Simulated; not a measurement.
# ZnTe2H2: complex band structure, part 4 of 4

Wanted: the relaxed cell of ZnTe2H2, its band edges and its decay constants. It is built by putting Zn for Cd, Te for O in the CdH2O2 structure of space group P-3m1, with the volume rescaled by atomic radii. The parent structure comes from the Materials Project.

PBE DFT, plane waves, PAW files (the session's first sound run).

So far, gap on path (eV): step 3 (the bulk crystal and its band edges, PBE) 0.633; step 7 (r2SCAN, cutoff 500 eV) 1.13.

The structure was built from a prototype and need not be the compound's stable phase.

### 8. Complex bands at another level, cutoff 500 eV

This step: r2SCAN DFT, plane waves, PAW files; complex bands by layer matching along the plane's normal.

The complex bands at that level, over its own gap, at (0, 0) and (0, 0.2865).

input.yaml reads:

```yaml
crystal:
  lattice:
    - [4.454684708, 0.0, 0.0]
    - [2.227342354, 3.857870123, 0.0]
    - [0.0, 0.0, 7.479271587]
  atoms:
    - { symbol: Zn, position: [0.0, 0.0, 0.0] }
    - { symbol: H, position: [0.3333333333, 0.3333333333, 0.5940758743] }
    - { symbol: H, position: [0.6666666667, 0.6666666667, 0.4059241257] }
    - { symbol: Te, position: [0.3333333333, 0.3333333333, 0.8195866043] }
    - { symbol: Te, position: [0.6666666667, 0.6666666667, 0.1804133957] }
kpoints:
  mp_grid: { grid: [6, 6, 4] }
scf:
  occupations: { method: fixed }
hamiltonian:
  xc: r2scan
output:
  eigenvalues: true
  transmission:
    leads: [[0, 0]]
    kpoints: [[0.0, 0.0], [0.0, 0.2865]]
    e_range: [-1.0, 2.13]
    de: 0.05
```

The run is started by

```bash
$ dft run input.yaml --threads 2 --pin off --max-ram 4096MiB --backend cpu --events-out ev --progress --plain --runs-dir out
```

Numbers of over 12 decimals in the logs are rounded to 6 here.

Output:

```text
[...]
Crystal: 5 atoms, lattice volume = 128.536 Å³
Basis set: ecut = 500 eV, 3249 PW (Γ), exchange–correlation on 144×144×240 points (64 copies of the dense FFT grid, shifted against one another)
Bands: 28, of which v1, the nominal top of the filled ones, is band 23 counted from 1 (22 counted from 0)
Symmetry: 12 space group operations
[...]
k-points: 24 of 144
[...]
SCF iter   1: F=—  HF=-17346.772795 eV  |F-HF|=—  |Δ(HF+E_count)|=         —  Δρ=9.09e-3  dr2=6.09e-2  dr2_τ=8.67e-3  ethr=1.77e-3  ⟨swp⟩=5.0  Hψ=2687  notcnv=0  defer=68
[...]
SCF iter   8: F=-17346.746037 eV  HF=-17346.746037 eV  |F-HF|=3.23e-8  |Δ(HF+E_count)|=   5.55e-7  Δρ=3.13e-6  dr2=2.52e-8  dr2_τ=2.99e-10  ethr=2.17e-10  ⟨swp⟩=10.5  Hψ=2863  notcnv=0
SCF 1 converged in 8 iterations: F = -17346.746037 eV  dr2 = 2.52e-8
[...]
transmission: 11 of 22 steps passed
transmission: 22 of 22 steps passed
SCF converged after 8 iterations
Free energy (F): -17346.746037 eV
[...]
Internal energy: -17346.746037 eV  (E = F + TS)
E sigma→0 (E₀):  -17346.746037 eV
Fermi energy:    4.033941 eV
[...]
--- Band table (eV; the first three rows and the last of 24) ---
  k-point 0: bands = [... 19 lower, 3.4406, 3.4406, 3.5219, 3.5219, 5.1663, 6.6929, 7.6963, 9.0370, ... 1 higher]
  k-point 1: bands = [... 19 lower, 3.4521, 3.4521, 3.5136, 3.5136, 5.5069, 6.7899, 7.6849, 8.9712, ... 1 higher]
  k-point 2: bands = [... 19 lower, 3.4693, 3.4693, 3.4997, 3.4997, 5.8461, 6.9382, 7.6353, 8.7451, ... 1 higher]
  k-point 23: bands = [... 19 lower, -0.8577, 2.0890, 2.5327, 2.5327, 7.3212, 7.3780, 7.3780, 10.0822, ... 1 higher]
--- Transmission ---
  basis      : 187 plane waves across, 11 finite elements along
  points     : 2, as listed
[...]
crystal 0  : H2Te2Zn1, at the sites [0, 0], period 7.4793 Å: whole cells are its period
[...]
channels       : 0.000000e0 a spin
[...]
slowest decay  : 0.2151 /Å at (0.0000, 0.0000)
```

Wall time 27 s (2 threads of Arm Neoverse V2, shared host); peak memory 0.84 GiB.

This step gave:

```
level to which the leads are filled                       : 0.5662 eV from the Fermi level
decay constant at the filling level, zone centre          : 0.2151 Å⁻¹
decay constant at the filling level, slowest listed point : 0.2151 Å⁻¹
```

K parallel (0, 0); values up to 1.5 1/Å, a degenerate pair printed once or twice; energies at which all values exceed this have no row. The Im kz of the slowest decaying states by energy, zero at the highest filled level on the SCF mesh:

```
energy (eV)  decay 1 (Å⁻¹)  decay 2 (Å⁻¹)  decay 3 (Å⁻¹)  decay 4 (Å⁻¹)
      -1.00          0.303          0.749          0.949          0.962
      -0.85          0.302          0.654          0.924          0.932
      -0.70          0.300          0.489          0.874          0.914
      -0.55          0.104          0.296          0.794          0.896
      -0.40          0.291          0.660          0.877           1.29
      -0.20          0.282          0.759          0.852           1.26
      -0.05          0.273          0.794          0.832           1.24
       0.00          0.270          0.803          0.826           1.23
       0.10          0.262          0.812          0.817           1.22
       0.25          0.250          0.791          0.832           1.20
       0.40          0.234          0.770          0.842           1.18
       0.55          0.215          0.748          0.848           1.16
       0.70          0.191          0.725          0.852           1.14
       0.85          0.160          0.701          0.854           1.11
       1.00          0.113          0.677          0.854           1.09
       1.15          0.651          0.852           1.07              -
       1.30          0.623          0.850           1.05              -
       1.50          0.584          0.844           1.02              -
       1.65          0.552          0.814          0.864          0.994
       1.80          0.517          0.798          0.868          0.970
       1.95          0.117          0.478          0.782          0.870
       2.10          0.163          0.433          0.768          0.869
```

K parallel (0, 0.2865); values up to 1.5 1/Å, a degenerate pair printed once or twice; energies at which all values exceed this have no row. The Im kz of the slowest decaying states by energy, zero at the highest filled level on the SCF mesh:

```
energy (eV)  decay 1 (Å⁻¹)  decay 2 (Å⁻¹)  decay 3 (Å⁻¹)  decay 4 (Å⁻¹)
      -1.00          0.347          0.367          0.484          0.977
      -0.85          0.360          0.376          0.473          0.959
      -0.70          0.371          0.382          0.455          0.940
      -0.55          0.380          0.386          0.427          0.922
      -0.40          0.385          0.386          0.387          0.903
      -0.20          0.282          0.387          0.392          0.877
      -0.05          0.385          0.395          0.858           1.39
       0.00          0.384          0.396          0.851           1.38
       0.10          0.253          0.381          0.397          0.838
       0.25          0.355          0.376          0.397          0.818
       0.40          0.369          0.397          0.410          0.797
       0.55          0.360          0.395          0.447          0.777
       0.70          0.349          0.392          0.475          0.756
       0.85          0.337          0.388          0.496          0.734
       1.00          0.322          0.383          0.513          0.712
       1.15          0.304          0.376          0.526          0.690
       1.30          0.283          0.368          0.537          0.667
       1.50          0.247          0.354          0.547          0.636
       1.65          0.210          0.340          0.553          0.612
       1.80          0.156          0.323          0.558          0.589
       1.95          0.301          0.561          0.566           1.17
       2.10          0.272          0.543          0.562           1.15
```

At the listed wavevectors the last open channel is at +0.00 eV and the next at +1.15 eV on the grid. At +0.55 eV, the grid energy nearest the filling level (the middle of the gap on the SCF mesh), the slowest state at the listed wavevectors decays with κ = 0.215 Å⁻¹, its amplitude falling by e over 4.6 Å; the first such run, plane (001), gave 0.171 Å⁻¹ over as many of its listed wavevectors.

### 9. Results

| Quantity | Value |
| --- | --- |
| band gap | 0.633 eV |
| least decay constant at mid-gap, normal to (001) | 0.171 Å⁻¹ |
| least decay constant at mid-gap, normal to (100) | 0.0754 Å⁻¹ |
| least decay constant on a mesh, normal to (001) | 0.167 Å⁻¹ |
| least decay constant, r2SCAN | 0.215 Å⁻¹ |

In words: With PBE, the slowest decay at the wavevectors tried is κ = 0.0754 Å⁻¹, normal to (100). Through such a film the transmission near mid-gap falls as exp(−2κd), a factor of ten every 15 Å. The decay depends on direction: 2.3 times faster normal to (001). A free electron under a barrier of half the gap would need a mass of 0.068 mₑ to decay at this rate. With r2SCAN the gap goes from 0.633 to 1.13 eV and the decay constant, over the first 2 listed wavevectors, from 0.171 to 0.215 Å⁻¹. The compound is made up by substitution; its stability against other phases and against distortions of the cell's symmetry was not tested. A semilocal functional narrows gaps, while spin-orbit coupling, left out here, narrows them in compounds of heavy elements, so the error in κ can go either way.

[Logs are printed without paths, hosts, clocks, repeated set-up lines and the standing remarks that a program may print on its own settings, such as how far it seeks lower states.]

[Hosts, paths, dates, database ids (printed as entryN), source tags and the programs' standing remarks are cut or masked in the printed files.]

[New means built here by substitution; the compound itself may be known and measured.]
